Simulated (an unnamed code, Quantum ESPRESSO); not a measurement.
# Cd(0001), 4 layers against a metal electrode, part 4 of 6

How does the Fermi level of Cd(0001), 4 layers move as charge is added against a counter-electrode?

Quantum ESPRESSO 7.5; plane-wave DFT, PBE, GBRV ultrasoft pseudopotentials; geometry by the unnamed code with PAW datasets.

So far. Step 8 (Self-consistent run: charge 0.0461 e): The electrode's potential over the Fermi level goes from 6.047 to 8.463 eV, the far face's from 3.741 to 3.759 eV. Step 8 (Self-consistent run: charge 0.0461 e): Gauss's law asks for a slope of 180.95 q/A = 1.085 eV/Å in the gap; the run gives 1.084.

## 10. SCF with pw.x: constant Fermi level -4.0 eV

GC-SCF turns the question round: the Fermi level is set (gcscf_mu, against the electrode) and the charge is found.

Input file mu0.in:

```
&control
  prefix = 'mu0'
  outdir = './out'
  pseudo_dir = './pseudo'
  calculation = 'scf'
  tprnfor = .true.
/
&system
  ibrav = 0
  nat = 4
  ntyp = 1
  ecutwfc = 40
  ecutrho = 200
  occupations = 'smearing'
  smearing = 'mv'
  degauss = 0.02
  assume_isolated = 'esm'
  esm_bc = 'bc3'
  lgcscf = .true.
  gcscf_mu = -4.0
  gcscf_conv_thr = 0.001
/
&electrons
  conv_thr = 1e-09
  mixing_beta = 0.2
  electron_maxstep = 160
  mixing_mode = 'TF'
  diagonalization = 'rmm-davidson'
  diago_rmm_conv = .false.
  diago_full_acc = .true.
/
ATOMIC_SPECIES
  Cd  112.4140  cd_pbe_v1.uspp.F.UPF
CELL_PARAMETERS angstrom
  2.98000000001292 0.00000000000000 0.00000000000000
  1.49000000000646 2.58075570328881 0.00000000000000
  0.00000000000000 0.00000000000000 23.43042000000000
ATOMIC_POSITIONS crystal
  Cd  0.666666666667 0.666666666667 -0.119897299412
  Cd  0.000000000000 0.000000000000 0.000038237388
  Cd  0.666666666667 0.666666666667 0.124319361940
  Cd  -0.000000000000 0.000000000000 0.247935977336
K_POINTS automatic
  12 12 1 0 0 0
```

Command:

```
OMP_NUM_THREADS=1 mpirun -n 4 pw.x -nk 4 -in mu0.in > mu0.out
```

The program printed:

```text
[banner, memory and clock lines left out]
Program PWSCF v.7.5 starts
[citation notice left out]

[...]
Message from routine iosys:
[...]
Message from routine setup:
[...]
bravais-lattice index     =            0
     lattice parameter (alat)  =       5.6314  a.u.
     unit-cell volume          =    1216.0175 (a.u.)^3
     number of atoms/cell      =            4
     number of atomic types    =            1
     number of electrons       =        48.00
     number of Kohn-Sham states=           29
     kinetic-energy cutoff     =      40.0000  Ry
     charge density cutoff     =     200.0000  Ry
     scf convergence threshold =      1.0E-09
     mixing beta               =       0.2000
     number of iterations used =            8  TF        mixing
     Exchange-correlation= SLA  PW   PBE  PBE
                           (   1   4   3   4   0   0   0)

     Effective Screening Medium Method
     Boundary Conditions: Vacuum-Slab-Metal
     total charge in unit cell        =   0.0000
     grid points for fit at edges     =        4

     >>>>> Grand-Canonical SCF is activated <<<<<
     Initial Total Charge  =     0.000000 e
     Target Fermi Energy   =    -4.000000 eV
     Thr. of Fermi Energy  =     0.001000 eV
     Wave-shift of Kerker  =     0.400000 bohr^-1
     Wave-shift of Hartree =     1.500000 bohr^-1
     Mixing Rate of Fermi  =     0.050000

[...]
PseudoPot. # 1 for Cd read from file:
     ./pseudo/cd_pbe_v1.uspp.F.UPF
     Pseudo is Ultrasoft + core correction, Zval = 12.0
     Generated by new atomic code, or converted to UPF format
     Using radial grid of  889 points,  6 beta functions with:
                l(1) =   0
                l(2) =   0
                l(3) =   1
                l(4) =   1
                l(5) =   2
                l(6) =   2
     Q(r) pseudized with  6 coefficients,  rinner =    1.000   1.000   1.000
                                                       1.000   1.000

     atomic species   valence    mass     pseudopotential
     Cd               12.00   112.41400     Cd( 1.00)

      6 Sym. Ops. (no inversion) found

[...]
number of k points=    19  Marzari-Vanderbilt smearing, width (Ry)=  0.0200
[...]
Dense  grid:    58075 G-vectors     FFT dimensions: (  25,  25, 200)

     Smooth grid:    41555 G-vectors     FFT dimensions: (  24,  24, 180)

     Check: negative core charge=   -0.000001

     Initial potential from superposition of free atoms

     starting charge      45.9998, renormalised to      48.0000

     negative rho (up, down):  9.078E-02 0.000E+00
     Starting wfcs are   36 randomized atomic wfcs

     Self-consistent Calculation

     iteration #  1     ecut=    40.00 Ry     beta= 0.20
     Davidson diagonalization with overlap
     ethr =  1.00E-05,  avg # of iterations = 58.5

     negative rho (up, down):  8.711E-02 0.000E+00

     total energy              =    -458.98615104 Ry
     estimated scf accuracy    <       0.32106229 Ry

     total charge of GC-SCF    =       0.00136444 e
     the Fermi energy          =      -2.24008256 eV
                        (error :       1.75991744 eV)

     iteration #  2     ecut=    40.00 Ry     beta= 0.20
[...]
negative rho (up, down):  8.233E-02 0.000E+00

[...]
total energy              =    -458.80497330 Ry
     estimated scf accuracy    <       0.16281690 Ry

     total charge of GC-SCF    =       0.00479461 e
     the Fermi energy          =      -2.72434729 eV
                        (error :       1.27565271 eV)

     iteration #  3     ecut=    40.00 Ry     beta= 0.20
     RMM-DIIS diagonalization
[...]
negative rho (up, down):  9.053E-02 0.000E+00

[...]
total energy              =    -458.88399477 Ry
     estimated scf accuracy    <       0.00808644 Ry

     total charge of GC-SCF    =       0.00504833 e
     the Fermi energy          =      -3.70680840 eV
                        (error :       0.29319160 eV)

     iteration #  4     ecut=    40.00 Ry     beta= 0.20
     RMM-DIIS diagonalization
[...]
negative rho (up, down):  9.472E-02 0.000E+00

[...]
total energy              =    -458.87703196 Ry
     estimated scf accuracy    <       0.00827930 Ry

     total charge of GC-SCF    =       0.00729514 e
     the Fermi energy          =      -3.47564599 eV
                        (error :       0.52435401 eV)

     iteration #  5     ecut=    40.00 Ry     beta= 0.20
[...]
negative rho (up, down):  9.464E-02 0.000E+00

[...]
total energy              =    -458.88204505 Ry
     estimated scf accuracy    <       0.00028325 Ry

     total charge of GC-SCF    =       0.00720061 e
     the Fermi energy          =      -4.06862615 eV
                        (error :       0.06862615 eV)

     iteration #  6     ecut=    40.00 Ry     beta= 0.20
     RMM-DIIS diagonalization
[...]
negative rho (up, down):  9.377E-02 0.000E+00

[...]
total energy              =    -458.88208392 Ry
     estimated scf accuracy    <       0.00027957 Ry

     total charge of GC-SCF    =       0.00679881 e
     the Fermi energy          =      -4.09427631 eV
                        (error :       0.09427631 eV)

[...]
iteration # 24     ecut=    40.00 Ry     beta= 0.20
     RMM-DIIS diagonalization
[...]
negative rho (up, down):  8.892E-02 0.000E+00

[...]
total energy              =    -458.88428252 Ry
     estimated scf accuracy    <          5.1E-09 Ry

     total charge of GC-SCF    =       0.00323595 e
     the Fermi energy          =      -4.00067151 eV
                        (error :       0.00067151 eV)

     iteration # 25     ecut=    40.00 Ry     beta= 0.20
[...]
negative rho (up, down):  8.888E-02 0.000E+00

[...]
total energy              =    -458.88420588 Ry
     estimated scf accuracy    <          3.6E-09 Ry

     total charge of GC-SCF    =       0.00321233 e
     the Fermi energy          =      -4.00022544 eV
                        (error :       0.00022544 eV)

     iteration # 26     ecut=    40.00 Ry     beta= 0.20
     RMM-DIIS diagonalization
[...]
negative rho (up, down):  8.884E-02 0.000E+00

[...]
total energy              =    -458.88411840 Ry
     estimated scf accuracy    <          2.0E-09 Ry

     total charge of GC-SCF    =       0.00317376 e
     the Fermi energy          =      -4.00018253 eV
                        (error :       0.00018253 eV)

     iteration # 27     ecut=    40.00 Ry     beta= 0.20
     RMM-DIIS diagonalization
[...]
negative rho (up, down):  8.884E-02 0.000E+00

[...]
End of self-consistent calculation

          k = 0.0000 0.0000 0.0000 (  5201 PWs)   bands (ev):

   -13.8461 -13.7555 -13.6643 -13.6354 -13.2672 -13.2672 -13.2222 -13.2222
   -13.1646 -13.1646 -13.1346 -13.1346 -12.6868 -12.6868 -12.5959 -12.5959
   -12.5120 -12.5120 -12.4867 -12.4867 -12.4857 -11.6725 -10.2665  -8.5124
    -6.1661  -3.8036  -1.5292  -0.5276  -0.4273

          k = 0.0000 0.0962 0.0000 (  5205 PWs)   bands (ev):

   -13.7754 -13.6848 -13.5943 -13.5673 -13.2929 -13.2484 -13.2050 -13.1902
   -13.1605 -13.1602 -13.1032 -13.0729 -12.7533 -12.7045 -12.6892 -12.6084
   -12.6083 -12.5771 -12.5184 -12.4908 -12.2950 -11.4880 -10.0961  -8.3767
    -5.9301  -3.6208  -1.3725  -0.3677  -0.2681

[...]
the Fermi energy is    -3.9998 ev

!    total energy              =    -458.88409053 Ry
     estimated scf accuracy    <          9.4E-10 Ry

!    total charge of GC-SCF    =       0.00318093 e
     smearing contrib. (-TS)   =      -0.00013244 Ry
     internal energy E=F+TS    =    -458.88395809 Ry

     The total energy is F=E-TS. E is the sum of the following terms:
     one-electron contribution =  -33406.30213233 Ry
     hartree contribution      =   16724.54090585 Ry
     xc contribution           =    -157.42738694 Ry
     ewald contribution        =   16380.30559051 Ry
     pot.stat. contrib. (-muN) =      -0.00093518 Ry

     convergence has been achieved in  27 iterations

     negative rho (up, down):  8.884E-02 0.000E+00

     Forces acting on atoms (cartesian axes, Ry/au):

     atom    1 type  1   force =     0.00000000    0.00000000   -0.00409177
     atom    2 type  1   force =     0.00000000    0.00000000    0.00361650
     atom    3 type  1   force =     0.00000000    0.00000000    0.00005110
     atom    4 type  1   force =     0.00000000    0.00000000    0.00019825

     Total force =     0.005465     Total SCF correction =     0.000779
     SCF correction compared to forces is large: reduce conv_thr to get better values

[...]
```

Hardware: 4 MPI ranks of Arm Neoverse V2, shared host.

This step gave:

- Fermi energy: -4.000 eV
- charge found by GC-SCF: 0.003181 e
- vacuum line at the lower end of the cell, over the Fermi level: 3.718 eV
- slope of the potential above: 0.07501 eV/Å
- vacuum line at the upper end of the cell, over the Fermi level: 4.000 eV

The potential energy, planar mean oscillates, so the rows of the table below give means over windows of 1 Å about each position, cut where the curve ends. Its maxima inside the range that stand out by 2 % of the span (Å: eV): -1.4: 1.12, 1.4: 1.43, 4.3: 1.43. Its minima: -2.8: -14.1, 0.0: -14.2, 2.9: -14.1, 5.9: -14.0.

Electrostatic potential energy of an electron; zero at the Fermi level. Table of potential energy, planar mean by z; means over each step:

```
z (Å)  potential energy, planar mean (eV)
  -11                                3.72
  -10                                3.72
   -9                                3.72
   -8                                3.72
   -7                                3.72
   -6                                3.70
   -5                                3.46
   -4                               0.376
   -3                               -11.6
   -2                               -4.37
   -1                               -2.09
    0                               -12.3
    1                               -2.02
    2                               -2.98
    3                               -12.2
    4                               -1.08
    5                               -4.27
    6                               -11.5
    7                               0.345
    8                                3.48
    9                                3.78
   10                                3.87
   11                                3.95
```

Gauss's law asks for a slope of 180.95 q/A = 0.075 eV/Å in the gap; the run gives 0.075.

## 11. SCF with pw.x: constant Fermi level -6.0 eV

mu1.in is the input of step 10 with these lines changed:

```diff
@@ -1,3 +1,3 @@
 &control
-  prefix = 'mu0'
+  prefix = 'mu1'
   outdir = './out'
@@ -19,3 +19,3 @@
   lgcscf = .true.
-  gcscf_mu = -4.0
+  gcscf_mu = -6.0
   gcscf_conv_thr = 0.001
```

Command:

```
OMP_NUM_THREADS=1 mpirun -n 4 pw.x -nk 4 -in mu1.in > mu1.out
```

The program printed:

```text
[banner, memory and clock lines left out]
Program PWSCF v.7.5 starts
[...]
Message from routine iosys:
[...]
Message from routine setup:
[...]
number of electrons       =        48.00
     number of Kohn-Sham states=           29
     kinetic-energy cutoff     =      40.0000  Ry
     charge density cutoff     =     200.0000  Ry
[...]
number of k points=    19  Marzari-Vanderbilt smearing, width (Ry)=  0.0200
[...]
Dense  grid:    58075 G-vectors     FFT dimensions: (  25,  25, 200)
[...]
negative rho (up, down):  9.078E-02 0.000E+00
     Starting wfcs are   36 randomized atomic wfcs
[...]
negative rho (up, down):  8.708E-02 0.000E+00
[...]
estimated scf accuracy    <       0.32193519 Ry
[...]
the Fermi energy          =      -2.34008256 eV
[...]
negative rho (up, down):  8.211E-02 0.000E+00
[...]
estimated scf accuracy    <       0.16275499 Ry
[...]
the Fermi energy          =      -3.01097664 eV
[...]
negative rho (up, down):  8.938E-02 0.000E+00
[...]
estimated scf accuracy    <       0.00833916 Ry
[...]
the Fermi energy          =      -4.54339397 eV
[...]
negative rho (up, down):  9.364E-02 0.000E+00
[...]
estimated scf accuracy    <       0.00664123 Ry
[...]
the Fermi energy          =      -4.55165160 eV
[...]
negative rho (up, down):  9.384E-02 0.000E+00
[...]
estimated scf accuracy    <       0.00043247 Ry
[...]
the Fermi energy          =      -5.71551597 eV
[...]
negative rho (up, down):  9.310E-02 0.000E+00
[...]
estimated scf accuracy    <       0.00013602 Ry
[...]
the Fermi energy          =      -5.72708328 eV
[...]
negative rho (up, down):  9.221E-02 0.000E+00
[...]
estimated scf accuracy    <       0.00012422 Ry
[...]
the Fermi energy          =      -5.68976927 eV
[...]
negative rho (up, down):  9.159E-02 0.000E+00
[...]
estimated scf accuracy    <       0.00001909 Ry
[...]
the Fermi energy          =      -5.87120959 eV
[...]
negative rho (up, down):  9.143E-02 0.000E+00
[...]
estimated scf accuracy    <       0.00000644 Ry
[...]
the Fermi energy          =      -5.91355440 eV
[...]
negative rho (up, down):  9.102E-02 0.000E+00
[...]
estimated scf accuracy    <       0.00001090 Ry
[...]
the Fermi energy          =      -5.98499992 eV
[...]
negative rho (up, down):  9.093E-02 0.000E+00
[...]
estimated scf accuracy    <       0.00000180 Ry
[...]
the Fermi energy          =      -6.00011012 eV
[...]
negative rho (up, down):  9.025E-02 0.000E+00
[...]
estimated scf accuracy    <       0.00000150 Ry
[...]
the Fermi energy          =      -6.00304965 eV
[...]
negative rho (up, down):  9.020E-02 0.000E+00
[...]
estimated scf accuracy    <       0.00000078 Ry
[...]
the Fermi energy          =      -6.00102039 eV
[...]
negative rho (up, down):  9.000E-02 0.000E+00
[...]
estimated scf accuracy    <       0.00000044 Ry
[...]
the Fermi energy          =      -6.00266635 eV
[...]
negative rho (up, down):  8.957E-02 0.000E+00
[...]
estimated scf accuracy    <       0.00000021 Ry
[...]
the Fermi energy          =      -5.99770775 eV
[...]
negative rho (up, down):  8.952E-02 0.000E+00
[...]
estimated scf accuracy    <       0.00000012 Ry
[...]
the Fermi energy          =      -5.99244889 eV
[...]
negative rho (up, down):  8.934E-02 0.000E+00
[...]
estimated scf accuracy    <       0.00000006 Ry
[...]
the Fermi energy          =      -5.99259938 eV
[...]
negative rho (up, down):  8.930E-02 0.000E+00
[...]
estimated scf accuracy    <       0.00000004 Ry
[...]
the Fermi energy          =      -5.99101641 eV
[...]
negative rho (up, down):  8.912E-02 0.000E+00
[...]
estimated scf accuracy    <       0.00000004 Ry
[...]
the Fermi energy          =      -5.99223817 eV
[...]
negative rho (up, down):  8.901E-02 0.000E+00
[...]
estimated scf accuracy    <       0.00000002 Ry
[...]
the Fermi energy          =      -5.99355163 eV
[...]
negative rho (up, down):  8.902E-02 0.000E+00
[...]
estimated scf accuracy    <       0.00000003 Ry
[...]
the Fermi energy          =      -5.99624691 eV
[...]
negative rho (up, down):  8.894E-02 0.000E+00
[...]
estimated scf accuracy    <          7.3E-09 Ry
[...]
the Fermi energy          =      -5.99575385 eV
[...]
negative rho (up, down):  8.892E-02 0.000E+00
[...]
estimated scf accuracy    <          5.2E-09 Ry
[...]
the Fermi energy          =      -5.99888865 eV
[...]
negative rho (up, down):  8.890E-02 0.000E+00
[...]
estimated scf accuracy    <          2.2E-09 Ry
[...]
the Fermi energy          =      -5.99976537 eV
[...]
negative rho (up, down):  8.890E-02 0.000E+00
[...]
estimated scf accuracy    <          1.1E-09 Ry
[...]
the Fermi energy          =      -6.00003164 eV
[...]
negative rho (up, down):  8.884E-02 0.000E+00
[...]
the Fermi energy is    -6.0007 ev
!    total energy              =    -458.88591323 Ry
     estimated scf accuracy    <          8.1E-10 Ry
!    total charge of GC-SCF    =       0.02264647 e
     smearing contrib. (-TS)   =      -0.00011365 Ry
     internal energy E=F+TS    =    -458.88579959 Ry
[...]
one-electron contribution =  -33399.30472782 Ry
     hartree contribution      =   16717.54323130 Ry
     xc contribution           =    -157.41990667 Ry
     ewald contribution        =   16380.30559051 Ry
[...]
convergence has been achieved in  26 iterations
     negative rho (up, down):  8.884E-02 0.000E+00
[...]
Total force =     0.005331     Total SCF correction =     0.000112
[...]
```

Read from the output:

| Property | Result |
| --- | --- |
| Fermi energy | -6.001 eV |
| charge found by GC-SCF | 0.02265 e |
| vacuum line at the lower end of the cell, over the Fermi level | 3.741 eV |
| slope of the potential above | 0.5324 eV/Å |
| vacuum line at the upper end of the cell, over the Fermi level | 6.000 eV |

Gauss's law asks for a slope of 180.95 q/A = 0.533 eV/Å in the gap; the run gives 0.532.

(Continued in part 5 of 6.)

[Logs are printed without paths, hosts, clocks, repeated set-up lines and the standing remarks that a program may print on its own settings, such as how far it seeks lower states.]

[Hosts, paths, dates, database ids (printed as entryN), source tags and the programs' standing remarks are cut or masked in the printed files.]

[Maps of the electrostatic potential energy from the unnamed code leave out the sawtooth potential of an applied field or a dipole correction, so their vacuum need not be flat; planar profiles and work functions include it.]
